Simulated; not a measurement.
## 1T-CaF2 bilayer (AB) in a perpendicular field

Wanted: the out-of-plane response of the 1T-CaF2 bilayer (AB). A positive field points along +c.

Calculated with an electronic-structure code; plane-wave DFT, PBE-D4, built-in PAW, in the first sound run; inputs show where later runs differ.

This is a report of a sequence of runs, with most program output left out.

## 1. Set-up

The cell holds 6 atoms: 4 F and 2 Ca. Its edges and angles: a = 3.580 Å, b = 3.580 Å, c = 43.776 Å, α = 90.0°, β = 90.0°, γ = 120.0°. Regions: layer 1: 1T-CaF2, 3 atoms (2 F and 1 Ca); layer 2: 1T-CaF2, 3 atoms (2 F and 1 Ca). Vacuum lies along c.

## 2. Relaxation

The starting cell is a guess, so the in-plane lattice and the atoms are relaxed first, with the slab cut off from its images along the normal.

Input file input.yaml:

```yaml
crystal:
  lattice:
    - [3.58, 0.0, 0.0]
    - [-1.79, 3.1003709455, 0.0]
    - [0.0, 0.0, 43.7758904597]
  atoms:
    - { symbol: F, position: [0.6666666667, 0.3333333333, 0.4271757765] }
    - { symbol: Ca, position: [0.0, 0.0, 0.4481684418] }
    - { symbol: F, position: [0.3333333333, 0.6666666667, 0.469161107] }
    - { symbol: F, position: [0.0, 0.0, 0.530838893] }
    - { symbol: Ca, position: [0.3333333333, 0.6666666667, 0.5518315582] }
    - { symbol: F, position: [0.6666666667, 0.3333333333, 0.5728242235] }
  periodic: [true, true, false]
kpoints:
  mp_grid: { grid: [12, 12, 1] }
hamiltonian:
  xc: pbe
  dispersion: d4
scf:
  occupations: { method: fermi_dirac, width: 0.05 }
  convergence: { dr2_threshold: 1.0e-09 }
relax:
  f_tol: 0.004
  max_steps: 90
  cell: {}
output:
  write_potential: true
  write_density: true
  volumetric_format: npy
```

Started as:

```
dft run input.yaml --threads 4 --pin off --max-ram 6144MiB --backend cpu --events-out ev --progress --plain --runs-dir out
```

Wall time 48 s (4 threads of Intel Xeon Platinum 8488C (Sapphire Rapids), shared host); peak memory 1 GiB.

Relaxation path:

```tsv
step	energy less that of the first step (eV)	largest force component (eV/Å)	volume (Å³)
1	0.0000	0.3521	485.88
2	-0.0854	0.1010	486.78
3	-0.1698	0.1723	490.40
4	-0.2106	0.4113	492.72
5	-0.2816	0.0912	507.37
6	-0.2712	0.1959	522.17
7	-0.2874	0.1127	518.81
8	-0.2886	0.0083	518.92
9	-0.2886	0.0048	518.82
10	-0.2886	0.0001	518.93
11*	-0.3216	0.0012	518.93
12	-0.3214	0.0039	524.27
13	-0.3206	0.0008	525.64
14*	-0.3249	0.0008	525.64
```

Relaxation steps marked * repeat the geometry before them on a plane-wave basis chosen anew for their cell, so energy and pressure can jump there. Relaxation step 6 was tried and not accepted.

The run keeps the 12 symmetry operations that it works with, so distortions that break them were not tested.

```tsv
cell as run	before	after	change
a (Å)	3.580	3.724	+4.0 %
b (Å)	3.580	3.724	+4.0 %
```

The atoms that moved most (Å, along periodic axes as changes of fractional coordinates times the final cell, across vacuum about the mean position):

```tsv
atom	dx	dy	dz	length
F1	0.000	0.000	0.648	0.648
F6	0.000	0.000	-0.648	0.648
Ca5	0.000	0.000	-0.619	0.619
Ca2	0.000	0.000	0.619	0.619
F3	0.000	0.000	0.564	0.564
F4	0.000	0.000	-0.564	0.564
```

Final coordinates:

```xyz
6
Lattice="3.7236 0.0000 0.0000 -1.8618 3.2247 0.0000 0.0000 0.0000 43.7759" Properties=species:S:1:pos:R:3
F     1.8618    1.0749   19.3485
Ca    0.0000    0.0000   20.2383
F     0.0000    2.1498   21.1022
F     0.0000    0.0000   22.6737
Ca    0.0000    2.1498   23.5376
F     1.8618    1.0749   24.4274
```

Numbers from this step:

| Item | Value |
| --- | --- |
| gap on the k-mesh | 6.975 eV |

The lattice constant a goes from 3.580 to 3.724 Å.

## 3. Single point, field 0

A sawtooth potential applies the field, turning back in the middle of the vacuum. With the dipole correction the typed value is the field outside the slab. The induced dipole is small, so the SCF threshold is tight.

The cell differs from the one that the last finished run ended in (c 43.776 → 23.079 Å).

Input file input.yaml:

```yaml
crystal:
  lattice:
    - [3.7236034674, 0.0, 0.0]
    - [-1.8618017337, 3.2247351964, 0.0]
    - [0.0, 0.0, 23.0789866196]
  atoms:
    - { symbol: F, position: [0.6666666667, 0.3333333333, 0.3899651292] }
    - { symbol: Ca, position: [0.0, 0.0, 0.4285216591] }
    - { symbol: F, position: [0.3333333333, 0.6666666667, 0.4659539422] }
    - { symbol: F, position: [0.0, 0.0, 0.5340460578] }
    - { symbol: Ca, position: [0.3333333333, 0.6666666667, 0.5714783409] }
    - { symbol: F, position: [0.6666666667, 0.3333333333, 0.6100348708] }
kpoints:
  mp_grid: { grid: [18, 18, 1] }
  band_path:
    path: [[0, 0, 0], [0.5, 0, 0], [0.33333333, 0.33333333, 0], [0, 0, 0]]
    npoints: 16
hamiltonian:
  xc: pbe
  dispersion: d4
scf:
  occupations: { method: fermi_dirac, width: 0.02585 }
  convergence: { dr2_threshold: 1.0e-10 }
efield:
  axis: 3
  dipole_correction: true
  ramp_position: 0.97
  ramp_width: 0.06
  amplitude: 0
output:
  dos: { projected: true, e_range: [-6, 5] }
  bader: true
  write_potential: true
  write_density: true
  volumetric_format: npy
  elf: true
```

Elapsed: 15 s, on 4 threads; peak memory 0.78 GiB; 57 s of CPU time.

This step gave:

- gap on the k-mesh: 6.976 eV
- dipole along the normal: -2.40e-6 e·Å
- gap along the path: 6.975 eV
- smallest direct gap along the path: 7.182 eV
- ionisation energy, upper face: 8.469 eV
- electron affinity, upper face: 1.493 eV
- gap, the smaller of path and mesh: 6.975 eV

Running mean over a fixed 2.7 Å (it still follows the layers) of the planar mean; the ramp of the sawtooth is left out. Electron's electrostatic potential energy less the Fermi level against z:

```tsv
z (Å)	electron's electrostatic potential energy less the Fermi level (eV)
3.5	4.93
4.0	4.93
4.5	4.93
5.0	4.93
5.5	4.93
6.0	4.92
6.5	4.90
7.0	4.76
7.5	3.87
8.0	2.04
8.5	-0.271
9.0	-2.63
9.5	-4.48
10.0	-5.03
10.5	-4.05
11.0	-3.24
11.5	-2.95
12.0	-3.16
12.5	-3.89
13.0	-4.94
13.5	-4.68
14.0	-2.98
14.5	-0.656
15.0	1.70
15.5	3.62
16.0	4.70
16.5	4.89
17.0	4.92
17.5	4.93
18.0	4.93
18.5	4.93
19.0	4.93
19.5	4.93
20.0	4.93
```

The density of states has structure finer than the step of the table below, so its rows give means over 0.25 eV, whole bins alone (the curve runs from -6 to 5 eV). Peaks (eV: height): -5.280: 25.2, -4.840: 19.5, -4.180: 23.8, -4.130: 24.2, -3.990: 38.7, -3.710: 32.5, -3.550: 27.8.

Density of states against energy, zero at the Fermi level of the run, which the smearing sets inside the gap; means over each step:

energy (eV), density of states (states/eV a cell) and a bar:
```
    -5.75        3.7 #######
    -5.50        7.0 #############
    -5.25       12.6 #######################
    -5.00        2.9 #####
    -4.75       10.6 ###################
    -4.50        7.8 ##############
    -4.25        9.8 ##################
    -4.00       16.1 #############################
    -3.75       16.4 ##############################
    -3.50        6.4 ############
    -3.25        0.0 
    -3.00        0.0 
    -2.75        0.0 
    -2.50        0.0 
    -2.25        0.0 
    -2.00        0.0 
    -1.75        0.0 
    -1.50        0.0 
    -1.25        0.0 
    -1.00        0.0 
    -0.75        0.0 
    -0.50        0.0 
    -0.25        0.0 
     0.00        0.0 
     0.25        0.0 
     0.50        0.0 
     0.75        0.0 
     1.00        0.0 
     1.25        0.0 
     1.50        0.0 
     1.75        0.0 
     2.00        0.0 
     2.25        0.0 
     2.50        0.0 
     2.75        0.0 
     3.00        0.0 
     3.25        0.0 
     3.50        0.3 
     3.75        0.5 #
     4.00        1.0 ##
     4.25        1.1 ##
     4.50        1.2 ##
     4.75        2.3 ####
```

Projected DOS per atom over height of the atomic layer and energy from the Fermi level. Layers: F Ca F F Ca F from below.

Ten even steps from '_' (0.00 states/eV) to '@' (4.82 states/eV), each cell a mean:
```
____________
____________
____________
____________
____________
____________
____________
____________
____________
____________
____________
____________
____________
____________
____________
____________
____________
@@__++++__@@
%%__::::__%%
==__====__==
____####____
____----____
```
Columns: height of the atomic layer (Å) from 9 to 14.1 (not evenly spaced); rows upwards: energy from the Fermi level (eV) from -5.96 to 4.93.

Electronic bands along the path, in eV, zero at the Fermi level of the run, which the smearing sets inside the gap:

```tsv
point	band 21	band 22	band 23	band 24	band 25	band 26	band 27	band 28
Γ	-3.93	-3.79	-3.75	-3.75	3.44	3.83	4.89	5.43
halfway	-3.87	-3.83	-3.72	-3.62	4.43	4.61	5.10	5.51
M	-4.01	-3.96	-3.67	-3.55	4.83	5.28	5.61	5.78
halfway	-4.00	-3.83	-3.70	-3.58	4.97	5.38	5.63	5.80
K	-3.82	-3.81	-3.81	-3.62	5.15	5.50	5.50	5.81
halfway	-4.00	-3.78	-3.70	-3.61	4.67	4.83	5.11	5.50
Γ	-3.93	-3.79	-3.75	-3.75	3.44	3.83	4.89	5.43
```

Valence density in the ca plane at fractional y = 0.000, with atoms of Ca and F within 0.2 Å of it. It is the smooth field of the valence electrons, not physical close to the nuclei.

Ten steps, logarithmic in the rise over the least value, from '0' (0 e/Å³) to '9' (12 e/Å³), each cell a mean:
```
00000000000000000000147886324898410000000000
00000000000000000000025654112454210000000000
00000000000000000000012321101222111000000000
00000000000000000000111111110011111110000000
00000000000000000000111111110001222210000000
00000000000000000000111111110001122110000000
00000000000000000000111111100111111100000000
00000000000000000000013442112343210000000000
00000000000000000000136775213676310000000000
00000000000000000000147886325898510000000000
```
Columns run along c (16.0 Å, from fractional 0.06 to 0.76 of the cell), rows up along a (3.7 Å). Atoms in or near the plane, at fractional coordinates: Ca at (0.43, 0.00), F at (0.53, 0.00).

Electrostatic potential energy in the ca plane at fractional y = 0.000, with atoms of Ca and F within 0.2 Å of it. With pseudopotentials it is smooth inside the atoms' cores, unlike the true potential.

Ten even steps from '0' (-39 eV) to '9' (3 eV), each cell a mean:
```
99999999999999999999740001687101899999999999
99999999999999999999873125899757999999999999
99999999999999999999987678899999889999999999
99999999999999999999999889999998888999999999
99999999999999999999999999999988778999999999
99999999999999999999999999999988788999999999
99999999999999999999998888999998888999999999
99999999999999999999875446899988999999999999
99999999999999999999851003788413899999999999
99999999999999999998740001686000799999999999
```
Columns run along c (16.0 Å, from fractional 0.06 to 0.76 of the cell; values clipped at the 3rd and 97th percentile), rows up along a (3.7 Å). Atoms in or near the plane, at fractional coordinates: Ca at (0.43, 0.00), F at (0.53, 0.00).

ELF in the ca plane at fractional y = 0.000, with atoms of Ca and F within 0.2 Å of it. It is the smooth field of the valence electrons, not physical close to the nuclei.

Ten even steps from '0' (0.00) to '9' (0.86), each cell a mean:
```
00000000000000000000289999318978830000000000
00000000000000000000038996105898510000000000
00000000000000000001001321001342000011000000
00000000000000000012320001210000000122100000
00000000000000000123542013430000100233100000
00000000000000000023441002420000100232100000
00000000000000000011210100100111000121000000
00000000000000000000015763003676200000000000
00000000000000000000169998217999720000000000
00000000000000000000389999328868840000000000
```
Columns run along c (16.0 Å, from fractional 0.06 to 0.76 of the cell), rows up along a (3.7 Å). Atoms in or near the plane, at fractional coordinates: Ca at (0.43, 0.00), F at (0.53, 0.00).

The gap is 6.98 eV, with the valence edge 8.47 eV and the conduction edge 1.49 eV under the upper vacuum level.

## 4. Atoms held, field 0.1 V/Å

Changes to input.yaml since step 3:

```diff
@@ -28,6 +28,4 @@
   ramp_width: 0.06
-  amplitude: 0
+  amplitude: 0.1
 output:
-  dos: { projected: true, e_range: [-6, 5] }
-  bader: true
   write_potential: true
@@ -35,2 +33 @@
   volumetric_format: npy
-  elf: true
```

Elapsed: 9.3 s, on 4 threads; peak memory 0.74 GiB; 36 s of CPU time.

The dipole is 0.0257 e·Å, and the gap 6.860 eV.

## 5. Atoms held, field -0.1 V/Å

Changes to input.yaml since step 4:

```diff
@@ -28,3 +28,3 @@
   ramp_width: 0.06
-  amplitude: 0.1
+  amplitude: -0.1
 output:
```

It took 9.2 s on 4 threads; peak memory 0.75 GiB.

The dipole is -0.0257 e·Å, and the gap 6.860 eV.

## 6. Single point, field 0.2 V/Å

Changes to input.yaml since step 5:

```diff
@@ -28,3 +28,3 @@
   ramp_width: 0.06
-  amplitude: -0.1
+  amplitude: 0.2
 output:
```

Wall time 9.4 s (4 threads); peak memory 0.74 GiB; 37 s of CPU time.

The dipole is 0.0515 e·Å, and the gap 6.603 eV.

## 7. Atoms held, field -0.2 V/Å

Changes to input.yaml since step 6:

```diff
@@ -28,3 +28,3 @@
   ramp_width: 0.06
-  amplitude: 0.2
+  amplitude: -0.2
 output:
```

Wall time 9.6 s (4 threads); peak memory 0.75 GiB; 37 s of CPU time.

The dipole is -0.0515 e·Å, and the gap 6.603 eV.

## 8. Single point, field 0.35 V/Å

Changes to input.yaml since step 7:

```diff
@@ -28,4 +28,6 @@
   ramp_width: 0.06
-  amplitude: -0.2
+  amplitude: 0.35
 output:
+  dos: { projected: true, e_range: [-6, 5] }
+  bader: true
   write_potential: true
@@ -33 +35,2 @@
   volumetric_format: npy
+  elf: true
```

Elapsed: 16 s, on 4 threads; peak memory 0.75 GiB.

The dipole is 0.0901 e·Å, and the gap 6.059 eV.

## 9. Response, atoms held

This step: plane-wave DFT, PBE-D4, built-in PAW; response to a field along the normal, atoms held.

The dipoles give the slope, and the difference of two potentials shows where the field is screened.

This step gave:

```
equivalent conductor thickness p/(ε₀AE) : 3.878 Å
distance between the outer atoms        : 5.079 Å
```

The dipole of the cell by applied field:

```tsv
applied field (V/Å)	dipole of the cell (e·Å)
-0.200	-0.0515
-0.100	-0.0257
0.000	-2.4e-6
0.100	0.0257
0.200	0.0515
0.350	0.0901
```

Local field over the applied field, running mean. From the potentials at -0.1 and 0.1 V/Å; running mean over 2.5 Å. Table of local field over applied field by z:

z (Å), local field over applied field and a bar from the least value:
```
      4.5      1.000 ##############################
      5.0      1.000 ##############################
      5.5      0.998 ##############################
      6.0      0.994 ##############################
      6.5      0.981 #############################
      7.0      0.943 ###########################
      7.5      0.866 #######################
      8.0      0.762 ##################
      8.5      0.639 ###########
      9.0      0.524 ######
      9.5      0.444 #
     10.0      0.418 
     10.5      0.421 
     11.0      0.445 #
     11.5      0.461 ##
     12.0      0.449 ##
     12.5      0.424 
     13.0      0.417 
     13.5      0.437 #
     14.0      0.507 #####
     14.5      0.620 ##########
     15.0      0.743 #################
     15.5      0.851 ######################
     16.0      0.934 ###########################
     16.5      0.977 #############################
     17.0      0.993 ##############################
     17.5      0.998 ##############################
     18.0      0.999 ##############################
     18.5      1.000 ##############################
     19.0      1.000 ##############################
```

Electrons, planar mean, per unit field. The induced electron density by z:

z (Å), induced electron density (e/Å³ per V/Å) and a bar from the least value:
```
     4.04    0.00000 ###############
     4.47    0.00000 ###############
     4.90    0.00000 ###############
     5.19    0.00000 ###############
     5.63    0.00001 ###############
     6.06    0.00003 ###############
     6.49    0.00008 ################
     6.92    0.00022 ################
     7.21    0.00043 ##################
     7.64    0.00105 ######################
     8.08    0.00212 #############################
     8.51    0.00230 ##############################
     8.94    0.00112 ######################
     9.38    0.00105 ######################
     9.66   -0.00011 ##############
    10.10    0.00000 ###############
    10.53   -0.00172 ####
    10.96    0.00029 #################
    11.40   -0.00028 #############
    11.68    0.00028 #################
    12.12   -0.00030 #############
    12.55    0.00172 ##########################
    12.98    0.00000 ###############
    13.41    0.00011 ################
    13.70   -0.00105 ########
    14.14   -0.00112 ########
    14.57   -0.00230 
    15.00   -0.00212 #
    15.43   -0.00105 ########
    15.87   -0.00043 ############
    16.16   -0.00022 ##############
    16.59   -0.00008 ##############
    17.02   -0.00003 ###############
    17.45   -0.00001 ###############
    17.89    0.00000 ###############
    18.17    0.00000 ###############
    18.61    0.00000 ###############
    19.04    0.00000 ###############
```

The smaller of the gaps on the path and on the k-mesh, counted as 0 under 0.03 eV; in a wide-gap layer a fall can come from a state in the tilted vacuum. Table of gap by applied field:

```tsv
applied field (V/Å)	gap (eV)
-0.200	6.60
-0.100	6.86
0.000	6.98
0.100	6.86
0.200	6.60
0.350	6.06
```

By hand: between -0.1 and 0.1 V/Å the dipole changes by 0.05147 e·Å, a slope of 0.2574 e·Å²/V. A perfect conductor of thickness t has p = ε₀AEt, so t = 180.95 × 0.2574 / 12.008 = 3.88 Å (e/ε₀ = 180.95 V·Å, A in Å²).

The induced dipole is that of a conductor 3.88 Å thick.

## 10. Relaxing in the field, field 0.1 V/Å

This step: plane-wave DFT, PBE-D4, built-in PAW.

Now the atoms may follow the field. A weak field makes forces of meV/Å to tens of meV/Å, so the force tolerance is set well below the usual one.

input.yaml, the sections that differ from step 8:

```yaml
kpoints:
  mp_grid: { grid: [12, 12, 1] }
efield:
  axis: 3
  dipole_correction: true
  ramp_position: 0.97
  ramp_width: 0.06
  amplitude: 0.1
relax:
  f_tol: 0.001
  max_steps: 60
output:
  write_potential: true
  write_density: true
  volumetric_format: npy
# crystal, hamiltonian, scf: as in step 8
```

Elapsed: 7 s, on 4 threads; peak memory 0.61 GiB; 27 s of CPU time.

Relaxation path:

```tsv
step	energy less that of the first step (eV)	largest force component (eV/Å)
1	0.0000	0.0992
2	-0.0008	0.0227
3	-0.0008	0.0008
```

Forces are held to the 6 operations that the run works with; a distortion that breaks them can't arise in this run.

The relaxed structure:

```xyz
6
Lattice="3.7236 0.0000 0.0000 -1.8618 3.2247 0.0000 0.0000 0.0000 23.0790" Properties=species:S:1:pos:R:3
F     1.8618    1.0749    8.9956
Ca    0.0000    0.0000    9.8954
F     0.0000    2.1498   10.7523
F     0.0000    0.0000   12.3238
Ca    0.0000    2.1498   13.1950
F     1.8618    1.0749   14.0749
```

This step gave:

```
gap on the k-mesh       : 6.949 eV
dipole along the normal : 0.04247 e·Å
```

The relaxation took 3 steps and lowered the energy by 8.4e-4 eV; the largest force on the free atoms ends at 7.6e-4 eV/Å.

The dipole is 0.0425 e·Å, and the gap on the mesh 6.949 eV.

## 11. Field on, atoms free, field -0.1 V/Å

The opposite sign, again from the field-free geometry; the difference of the two cancels what relaxes without a field.

Changes to input.yaml since step 10:

```diff
@@ -25,3 +25,3 @@
   ramp_width: 0.06
-  amplitude: 0.1
+  amplitude: -0.1
 relax:
```

The job ended after 7 s (4 threads; peak memory 0.62 GiB; 27 s of CPU time).

Step by step:

```tsv
step	energy less that of the first step (eV)	largest force component (eV/Å)
1	0.0000	0.0992
2	-0.0008	0.0227
3	-0.0008	0.0008
```

Forces are held to the 6 operations that the run works with; a distortion that breaks them can't arise in this run.

Final coordinates:

```cif
data_structure
_symmetry_space_group_name_H-M 'P 1'
_symmetry_Int_Tables_number 1
_cell_length_a 3.7236
_cell_length_b 3.7236
_cell_length_c 23.0790
_cell_angle_alpha 90.000
_cell_angle_beta 90.000
_cell_angle_gamma 120.000
_cell_volume 277.12
loop_
_atom_site_label
_atom_site_type_symbol
_atom_site_fract_x
_atom_site_fract_y
_atom_site_fract_z
_atom_site_occupancy
F1 F 0.66667 0.33333 0.39014 1
Ca2 Ca 0.00000 0.00000 0.42827 1
F3 F 0.33333 0.66667 0.46602 1
F4 F 0.00000 0.00000 0.53411 1
Ca5 Ca 0.33333 0.66667 0.57124 1
F6 F 0.66667 0.33333 0.61023 1
```

This step gave:

```yaml
dipole_along_the_normal: -0.04247 e·Å
```

The relaxation took 3 steps and lowered the energy by 8.4e-4 eV; the largest force on the free atoms ends at 7.6e-4 eV/Å.

The dipole is -0.0425 e·Å, and the gap on the mesh 6.949 eV.

[end of part 1 of 2]

[Logs are printed without paths, hosts, clocks, repeated set-up lines and the standing remarks that a program may print on its own settings, such as how far it seeks lower states.]

[Hosts, paths, dates, database ids (printed as entryN), source tags and the programs' standing remarks are cut or masked in the printed files.]

[Maps of the electrostatic potential energy from the program leave out the sawtooth potential of an applied field or a dipole correction, so their vacuum need not be flat; planar profiles and work functions include it.]
